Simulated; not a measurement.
# Simulated STM of V(100)-(2x1)-Bi surface alloy, part 2 of 4

Aim: Tersoff-Hamann images and vacuum spectra of V(100)-(2x1)-Bi surface alloy.

Plane-wave DFT, PBEsol, built-in PAW (the session's first sound run).

So far, work function, upper face (eV): step 2 (relaxing the slab) 3.69.

## (3) Band densities for the images

This step: plane-wave DFT, PBEsol, built-in PAW; Tersoff-Hamann images.

In the Tersoff-Hamann model the current follows the density of the states between the Fermi level and the bias, at the tip's place. That density is a faint tail, so the mesh is dense, empty bands are added and converged tightly, and narrow windows give the spectrum.

input.yaml

```yaml
crystal:
  lattice:
    - [6.04, 0.0, 0.0]
    - [0.0, 3.02, 0.0]
    - [0.0, 0.0, 23.34]
  atoms:
    - { symbol: V, position: [0.0, 0.0, 0.3641816624] }
    - { symbol: V, position: [0.5, 0.0, 0.3641816624] }
    - { symbol: V, position: [0.25, 0.5, 0.4288774636] }
    - { symbol: V, position: [0.75, 0.5, 0.4288774636] }
    - { symbol: V, position: [0.0, 0.0, 0.4861365956] }
    - { symbol: V, position: [0.5, 0.0, 0.4903000413] }
    - { symbol: V, position: [0.2366854773, 0.5, 0.5519677175] }
    - { symbol: V, position: [0.7633145227, 0.5, 0.5519677175] }
    - { symbol: V, position: [0.0, 0.0, 0.604042701] }
    - { symbol: Bi, position: [0.5, 0.0, 0.6334761409] }
kpoints:
  mp_grid: { grid: [10, 20, 1] }
hamiltonian:
  xc: pbesol
scf:
  occupations: { method: fermi_dirac, width: 0.05 }
  convergence: { dr2_threshold: 1.0e-09 }
  n_extra_bands: 22
efield:
  axis: 3
  dipole_correction: true
  ramp_position: 0.97
  ramp_width: 0.06
output:
  band_densities:
    - { e_range: [-0.1, 0] }
    - { e_range: [-0.5, 0] }
    - { e_range: [-1.0, 0] }
    - { e_range: [0, 0.1] }
    - { e_range: [0, 0.5] }
    - { e_range: [0, 1.0] }
    - { e_range: [-2.0, -1.8] }
    - { e_range: [-1.8, -1.6] }
    - { e_range: [-1.6, -1.4] }
    - { e_range: [-1.4, -1.2] }
    - { e_range: [-1.2, -1.0] }
    - { e_range: [-1.0, -0.8] }
    - { e_range: [-0.8, -0.6] }
    - { e_range: [-0.6, -0.4] }
    - { e_range: [-0.4, -0.2] }
    - { e_range: [-0.2, 0.0] }
    - { e_range: [0.0, 0.2] }
    - { e_range: [0.2, 0.4] }
    - { e_range: [0.4, 0.6] }
    - { e_range: [0.6, 0.8] }
    - { e_range: [0.8, 1.0] }
    - { e_range: [1.0, 1.2] }
    - { e_range: [1.2, 1.4] }
    - { e_range: [1.4, 1.6] }
    - { e_range: [1.6, 1.8] }
    - { e_range: [1.8, 2.0] }
  band_residual_tolerance: 0.0001
  dos: { projected: true, e_range: [-5, 4] }
  write_potential: true
  write_density: true
  volumetric_format: npy
```

The run is started by

```sh
> dft run input.yaml --threads 4 --pin off --max-ram 6144MiB --backend cpu --events-out ev --progress --plain --runs-dir out
```

Numbers of over 12 decimals in the logs are rounded to 6 here.

The log of the run:

```text
[...]
Crystal: 10 atoms, lattice volume = 425.740 Å³
Basis set: ecut = 420 eV, 8285 PW (Γ)
Bands: 88, of which v1, the nominal top of the filled ones, is band 66 counted from 1 (65 counted from 0)
Symmetry: 4 space group operations
[...]
k-points: 66 of 200
[...]
SCF iter   1: F=—  HF=-38204.898386 eV  |F-HF|=—  |Δ(HF+E_count)|=         —  Δρ=1.23e-2  dr2=4.92e0  ethr=1.77e-3  p=0.042 e·Å  D=1.80e-2 V/Å  ΔV_dip=-0.42 eV  dr2_dipole=1.83e0  V_vac-E_F(+/−)=3.50/3.92 eV  ⟨swp⟩=8.9  Hψ=25491  notcnv=0  defer=79
[...]
SCF iter  13: F=-38204.781580 eV  HF=-38204.781580 eV  |F-HF|=6.55e-11  |Δ(HF+E_count)|=   2.23e-9  Δρ=2.76e-7  dr2=4.82e-10  ethr=1.00e-12  p=0.025 e·Å  D=1.06e-2 V/Å  ΔV_dip=-0.25 eV  dr2_dipole=5.87e-11  V_vac-E_F(+/−)=3.68/3.93 eV  ⟨swp⟩=16.0  Hψ=21599  notcnv=0
SCF 1 converged in 13 iterations: F = -38204.781580 eV  dr2 = 4.82e-10
[...]
NSCF: frozen V_eff on 43 k-points
efield: sawtooth ramp at fractional position 0.9700 (kept from the solve that this one continues, or follows in the run), width 0.0600; the density the first Hamiltonian is built on has a dipole p = 0.025 e·Å; the dipole correction subtracts the counter field D = 1.06e-2 V/Å, which shifts the + side's vacuum level by -0.25 eV against the − side's; the planar-averaged density in the ramp window peaks in size at 2.3e-6 e/Å³
WARN: The output density's exchange-correlation potential varies sharply where the density is thin. Do not read a vacuum level from v_tot or v_xc, or from such a field of the output density. On a cell that repeats whose density bears no net charge and no dipole along the vacuum's axis use v_es (v_loc + v_h of the components); under efield.dipole_correction with no amplitude use v_es + v_field, which holds any externa [...]
SCF converged after 13 iterations
Free energy (F): -38204.781580 eV
[...]
Internal energy: -38204.690165 eV  (E = F + TS)
E sigma→0 (E₀):  -38204.735873 eV
Entropy (-TS):   -0.091415 eV (-9.141 meV/atom)
Fermi energy:    3.252225 eV
Dipole field:    D = 0.010598 V/Å  (p = 0.024936 e·Å, saw-weighted, corrected)
Work function:   Φ+ = 3.6783 eV   Φ− = 3.9257 eV
[...]
--- Band table (eV; the first three rows and the last of 66) ---
  k-point 0: bands = [... 62 lower, 3.2568, 3.3161, 3.4835, 3.4936, 3.5040, 3.5530, 3.6135, 3.7237, ... 18 higher]
  k-point 1: bands = [... 62 lower, 3.2293, 3.3465, 3.3976, 3.4820, 3.5125, 3.5555, 3.6265, 3.7163, ... 18 higher]
  k-point 2: bands = [... 62 lower, 3.1564, 3.1683, 3.3480, 3.4639, 3.5310, 3.6358, 3.6645, 3.6855, ... 18 higher]
  k-point 65: bands = [... 62 lower, 2.4583, 2.6039, 2.7797, 2.8483, 3.0392, 3.5080, 3.5431, 3.5723, ... 18 higher]
--- Band densities, each state counted as filled ---
  window                                       electrons  max residual (eV)  cut levels
  e_range: [-0.1, 0]                            0.980000             5.4e-6           0
  e_range: [-0.5, 0]                            6.450000             5.4e-6           0
  e_range: [-1, 0]                             14.520000             5.4e-6           0
  e_range: [0, 0.1]                             1.000000             2.2e-5           0
  e_range: [0, 0.5]                             7.930000             4.7e-5           0
  e_range: [0, 1]                              13.070000             4.8e-5           0
  e_range: [-2, -1.8]                           2.330000             1.9e-6           0
  e_range: [-1.8, -1.6]                         1.800000             2.1e-6           0
  e_range: [-1.6, -1.4]                         3.220000             1.7e-6           0
  e_range: [-1.4, -1.2]                         3.680000             2.1e-6           0
  e_range: [-1.2, -1]                           3.650000             1.8e-6           0
  e_range: [-1, -0.8]                           3.250000             2.3e-6           0
  e_range: [-0.8, -0.6]                         3.150000             2.5e-6           0
  e_range: [-0.6, -0.4]                         3.270000             3.0e-6           0
  e_range: [-0.4, -0.2]                         2.860000             3.1e-6           0
  e_range: [-0.2, 0]                            1.990000             5.4e-6           0
  e_range: [0, 0.2]                             2.590000             4.2e-5           0
  e_range: [0.2, 0.4]                           3.390000             4.7e-5           0
  e_range: [0.4, 0.6]                           2.900000             4.8e-5           0
  e_range: [0.6, 0.8]                           2.100000             3.4e-5           0
  e_range: [0.8, 1]                             2.090000             3.5e-5           0
  e_range: [1, 1.2]                             2.870000             3.3e-5           0
  e_range: [1.2, 1.4]                           2.430000             3.4e-5           0
  e_range: [1.4, 1.6]                           3.430000             3.5e-5           0
  e_range: [1.6, 1.8]                           3.280000             3.2e-5           0
  e_range: [1.8, 2]                             3.520000             3.3e-5           0
```

Wall time 1.8 min (4 threads of Intel Xeon Platinum 8375C at 2.90GHz (Ice Lake), shared host); peak memory 2.9 GiB.

The column dr2 measures how far the density is from self-consistency, as an energy; F and HF (Harris–Foulkes) agree once it is small.

Numbers from this step:

- energy at zero smearing: -38204.7359 eV
- work function, upper face: 3.678 eV
- work function, lower face: 3.926 eV
- dipole along the normal: 0.02494 e·Å
- decay constant at -0.1 V: 1.140 Å⁻¹
- decay constant at -0.5 V: 1.160 Å⁻¹
- decay constant at -1 V: 1.149 Å⁻¹
- decay constant at +0.1 V: 1.123 Å⁻¹
- decay constant at +0.5 V: 1.051 Å⁻¹
- decay constant at +1 V: 0.9609 Å⁻¹
- step between the vacuum levels: -0.2474 eV

Tip height over the top atom over a1 and a2. Constant current at the density 1.690e-06 e/Å^3, sample bias +0.5 V.

Values in Å, 12 rows by 16 columns, each cell a mean:
```
4.96 4.96 4.97 4.98 5.00 5.02 5.05 5.06 5.07 5.05 5.03 5.01 4.98 4.97 4.96 4.96
4.96 4.96 4.97 4.98 5.00 5.02 5.04 5.06 5.06 5.05 5.03 5.00 4.98 4.97 4.96 4.96
4.96 4.96 4.96 4.97 4.99 5.02 5.04 5.06 5.06 5.05 5.03 5.00 4.98 4.97 4.96 4.96
4.96 4.96 4.96 4.97 4.99 5.01 5.03 5.05 5.05 5.04 5.02 5.00 4.98 4.97 4.96 4.96
4.96 4.96 4.96 4.97 4.98 5.01 5.03 5.05 5.05 5.04 5.02 4.99 4.97 4.96 4.96 4.96
4.96 4.96 4.96 4.97 4.98 5.01 5.03 5.04 5.05 5.03 5.01 4.99 4.97 4.96 4.96 4.96
4.96 4.96 4.96 4.97 4.98 5.01 5.03 5.05 5.05 5.04 5.02 4.99 4.97 4.96 4.96 4.96
4.96 4.96 4.96 4.97 4.99 5.01 5.03 5.05 5.05 5.04 5.02 4.99 4.97 4.96 4.96 4.96
4.96 4.96 4.96 4.97 4.99 5.01 5.04 5.05 5.06 5.04 5.02 5.00 4.98 4.97 4.96 4.96
4.96 4.96 4.97 4.97 4.99 5.02 5.04 5.06 5.06 5.05 5.03 5.00 4.98 4.97 4.96 4.96
4.96 4.96 4.97 4.98 5.00 5.02 5.05 5.06 5.07 5.05 5.03 5.01 4.98 4.97 4.96 4.96
4.96 4.96 4.97 4.98 5.00 5.03 5.05 5.07 5.07 5.06 5.03 5.01 4.98 4.97 4.96 4.96
```
Columns: a1 from 0 to 0.978; rows upwards: a2 from 0 to 0.958.

Tip height over the top atom over a1 and a2. Constant current at the density 1.098e-07 e/Å^3, sample bias -0.1 V.

Ten even steps from '0' (4.981 Å) to '9' (5.021 Å):
```
55443345689998754333455
55543335679998754333455
65543334678988654334456
66543334567887643334566
77653323456776543234567
77654222345655432234677
88754222234444322234678
98754211223333211235689
99764211112222111135789
99864210011221100135789
99864200001111000135799
99864200001111000135799
99864200001111000135799
99864210011221100135789
99764211112222111135789
98754211223333211235689
88754222234444322234678
77654222345655432234677
77653323456776543234567
66543334567887643334566
65543334678988654334456
55543335679998754333455
55443345689998754333455
55443345689999764333455
```
Columns: a1 from 0 to 0.978; rows upwards: a2 from 0 to 0.958.

Tip height over the top atom over a1 and a2. Constant current at the density 5.293e-07 e/Å^3, sample bias -0.5 V.

Ten even steps from '0' (4.87 Å) to '9' (5.15 Å):
```
00012346789999875421000
00012346789999875421000
00012346789999865421000
00012346789998865321000
00011345789998765321000
00011345788998765321000
00011245678888764321000
00011245678888764321000
00011235678887754321100
00011235678887654321100
00011235677887654321100
00011234677887654321100
00011235677887654321100
00011235678887654321100
00011235678887754321100
00011245678888764321000
00011245678888764321000
00011345788998765321000
00011345789998765321000
00012346789998865321000
00012346789999865421000
00012346789999875421000
00012346789999875421000
00012346789999875421000
```
Columns: a1 from 0 to 0.978; rows upwards: a2 from 0 to 0.958.

Tip height over the top atom over a1 and a2. Constant current at the density 1.004e-06 e/Å^3, sample bias -1 V.

Ten even steps from '0' (4.89 Å) to '9' (5.13 Å):
```
00012356789999875421000
00012356789999875421000
00012346789999875421000
00012346789998865421000
00012346789998765321000
00012345788998765321000
00012345678888765321000
00011245678888764321000
00011245678887754321000
00011235677887654321000
00011235677887654321000
00011235677887654321000
00011235677887654321000
00011235677887654321000
00011245678887754321000
00011245678888764321000
00012345678888765321000
00012345788998765321000
00012346789998765321000
00012346789998865421000
00012346789999875421000
00012356789999875421000
00012356789999875421000
00012356789999875421000
```
Columns: a1 from 0 to 0.978; rows upwards: a2 from 0 to 0.958.

Density over a1 and a2. Constant height 5 Å over the top atom, sample bias -0.5 V.

Ten even steps from '0' (3.93 × 1e-7 e/Å³) to '9' (7.55 × 1e-7 e/Å³):
```
00001235789999764321000
00001235789998764321000
00001235689998764321000
00001235678998754311000
00001235678988754211000
00001234678887654211000
00001234578887653211000
00001234567887653211000
00001234567777643211000
00001234567776543211000
00001224567776543211000
00001124567776543211000
00001224567776543211000
00001234567776543211000
00001234567777643211000
00001234567887653211000
00001234578887653211000
00001234678887654211000
00001235678988754211000
00001235678998754311000
00001235689998764321000
00001235789998764321000
00001235789999764321000
00001235789999764321000
```
Columns: a1 from 0 to 0.978; rows upwards: a2 from 0 to 0.958.

Local density of states 4 A over the top atom against energy, zero at the Fermi level; values in e/(Å³ eV):

```csv
energy (eV),mean over the cell,over Bi (atom 10),over V (atom 9)
-1.90,1.5e-5,3.3e-5,7.4e-6
-1.70,6.3e-6,1.7e-5,1.2e-6
-1.50,2.5e-5,5.5e-5,6.9e-6
-1.30,2.7e-5,5.8e-5,8.8e-6
-1.10,1.7e-5,3.3e-5,7.4e-6
-0.90,4.2e-6,8.8e-6,2.0e-6
-0.70,1.0e-5,1.4e-5,8.5e-6
-0.50,1.4e-5,1.8e-5,1.2e-5
-0.30,9.5e-6,1.9e-5,6.1e-6
-0.10,1.3e-5,1.9e-5,9.6e-6
-0.05,1.1e-5,1.2e-5,1.1e-5
0.05,1.6e-5,1.4e-5,2.0e-5
0.10,2.3e-5,2.2e-5,2.6e-5
0.30,2.3e-5,3.0e-5,1.9e-5
0.50,4.7e-5,7.0e-5,3.7e-5
0.70,9.2e-5,1.1e-4,8.2e-5
0.90,1.4e-4,9.3e-5,1.9e-4
1.10,3.6e-4,2.4e-4,5.0e-4
1.30,1.1e-4,1.3e-4,1.0e-4
1.50,1.5e-4,1.6e-4,1.5e-4
1.70,1.8e-4,2.3e-4,1.4e-4
1.90,2.3e-4,2.7e-4,2.1e-4
```

States from 0 to 0.1 eV. The planar mean of the window's density by height over the top atom:

```
height over the top atom (Å)  planar mean of the window's density (e/Å³)
                        1.50                                      3.5e-4
                        1.75                                      2.2e-4
                        2.00                                      1.3e-4
                        2.25                                      7.5e-5
                        2.50                                      4.4e-5
                        2.75                                      2.6e-5
                        3.00                                      1.5e-5
                        3.25                                      8.5e-6
                        3.50                                      4.9e-6
                        3.75                                      2.8e-6
                        4.00                                      1.6e-6
                        4.25                                      9.1e-7
                        4.50                                      5.2e-7
                        4.75                                      2.9e-7
                        5.00                                      1.7e-7
                        5.25                                      9.4e-8
                        5.50                                      5.3e-8
                        5.75                                      3.0e-8
                        6.00                                      1.7e-8
                        6.25                                      9.6e-9
                        6.50                                      5.4e-9
                        6.75                                      3.1e-9
                        7.00                                      1.9e-9
```

Projected DOS per atom over height of the atomic layer and energy from the Fermi level. Layers: V2 V2 V2 V2 V Bi from below.

Ten even steps from '0' (0.06 states/eV) to '9' (3.53 states/eV), each cell a mean:
```
477761
454441
742350
522270
412140
922220
722330
522340
634450
534450
466561
442331
232322
333221
333331
123222
012112
000001
000001
000002
000001
000002
```
Columns: height of the atomic layer (Å) from 8.5 to 14.8 (not evenly spaced); rows upwards: energy from the Fermi level (eV) from -4.97 to 2.24.

Band density in the ca plane at fractional y = 0.000, with atoms of V and Bi within 0.2 Å of it.

Ten steps, logarithmic in the rise over the least value, from '0' (0.00 Å⁻³) to '9' (0.13 Å⁻³), each cell a mean:
```
23456887521257752224787421000000000000000000
22344554321344442112464211000000000000000000
12232333211232222112342100000000000000000000
12222222211222221112221100000000000000000000
12222233211222222111111111000000000000000000
22334444321233232211111111000000000000000000
23456776421246653221101111100000000000000000
23457998521148862221101110100000000000000000
23457998521147863221101110100000000000000000
22345665321234443221100111100000000000000000
22333333211222222211111111000000000000000000
12222222211222221111221110000000000000000000
12222233211222221112332100000000000000000000
22333443211233332112453110000000000000000000
22346776421256652223576321000000000000000000
23457998520158852235797531000000000000000000
```
Columns run along c (16.0 Å, from fractional 0.28 to 0.96 of the cell), rows up along a (6.0 Å). Atoms in or near the plane, at fractional coordinates: V at (0.36, 0.00), V at (0.36, 0.50), V at (0.49, 0.00), V at (0.49, 0.50), V at (0.60, 0.00), Bi at (0.63, 0.50).

Band density in the ca plane at fractional y = 0.000, with atoms of V and Bi within 0.2 Å of it.

Ten steps, logarithmic in the rise over the least value, from '0' (0.00 Å⁻³) to '9' (0.73 Å⁻³), each cell a mean:
```
12357897533357752124797421000000000000000000
11234665333344442223455310000000000000000000
11223333222333222223332110000000000000000000
11222332212332222222221100000000000000000000
11222332222232222221111110000000000000000000
11233454322333233221110111100000000000000000
12346786433346653211101111110000000000000000
12358998643258872111101101110000000000000000
12357997543347863211101111110000000000000000
11234665432334443221100111100000000000000000
11223333222232222221111111000000000000000000
11122232212232222222211000000000000000000000
11222332222332222222321100000000000000000000
11233454323333332223443210000000000000000000
12346776433356652224676421000000000000000000
12357998643258851124898521000000000000000000
```
Columns run along c (16.0 Å, from fractional 0.28 to 0.96 of the cell), rows up along a (6.0 Å). Atoms in or near the plane, at fractional coordinates: V at (0.36, 0.00), V at (0.36, 0.50), V at (0.49, 0.00), V at (0.49, 0.50), V at (0.60, 0.00), Bi at (0.63, 0.50).

Band density in the ca plane at fractional y = 0.000, with atoms of V and Bi within 0.2 Å of it.

Ten steps, logarithmic in the rise over the least value, from '0' (0.0 Å⁻³) to '9' (1.4 Å⁻³), each cell a mean:
```
01247997533358852234798521000000000000000000
01234665433345542234555321000000000000000000
01123343322333332233332210000000000000000000
01122333222333222222221110000000000000000000
01122333222333233222111111000000000000000000
01223454333344343221111111100000000000000000
01246886433357764211101111100000000000000000
01257998533358973111101111110000000000000000
01247997533358873211101111110000000000000000
01235665433345553221111111100000000000000000
01123343322333333221111111000000000000000000
01122333222333223222211110000000000000000000
01122333222333222233321110000000000000000000
01223554333343332234433210000000000000000000
01246786433356652234677421000000000000000000
11357998543268851234898521000000000000000000
```
Columns run along c (16.0 Å, from fractional 0.28 to 0.96 of the cell), rows up along a (6.0 Å). Atoms in or near the plane, at fractional coordinates: V at (0.36, 0.00), V at (0.36, 0.50), V at (0.49, 0.00), V at (0.49, 0.50), V at (0.60, 0.00), Bi at (0.63, 0.50).

By hand: a state at energy E under a flat barrier decays with κ = 0.512 √(barrier in eV) Å⁻¹. For the window at +0.1 V the mean barrier is 3.68 − (+0.05) = 3.63 eV, so κ = 0.98 Å⁻¹ for states at the zone centre; the fit gives 1.12 Å⁻¹. It is larger, as for states with momentum along the surface, which decay faster.

Over the biases and setpoints the corrugation runs from 0.040 to 0.44 Å.

[end of part 2 of 4]

[Logs are printed without paths, hosts, clocks, repeated set-up lines and the standing remarks that a program may print on its own settings, such as how far it seeks lower states.]

[Hosts, paths, dates, database ids (printed as entryN), source tags and the programs' standing remarks are cut or masked in the printed files.]
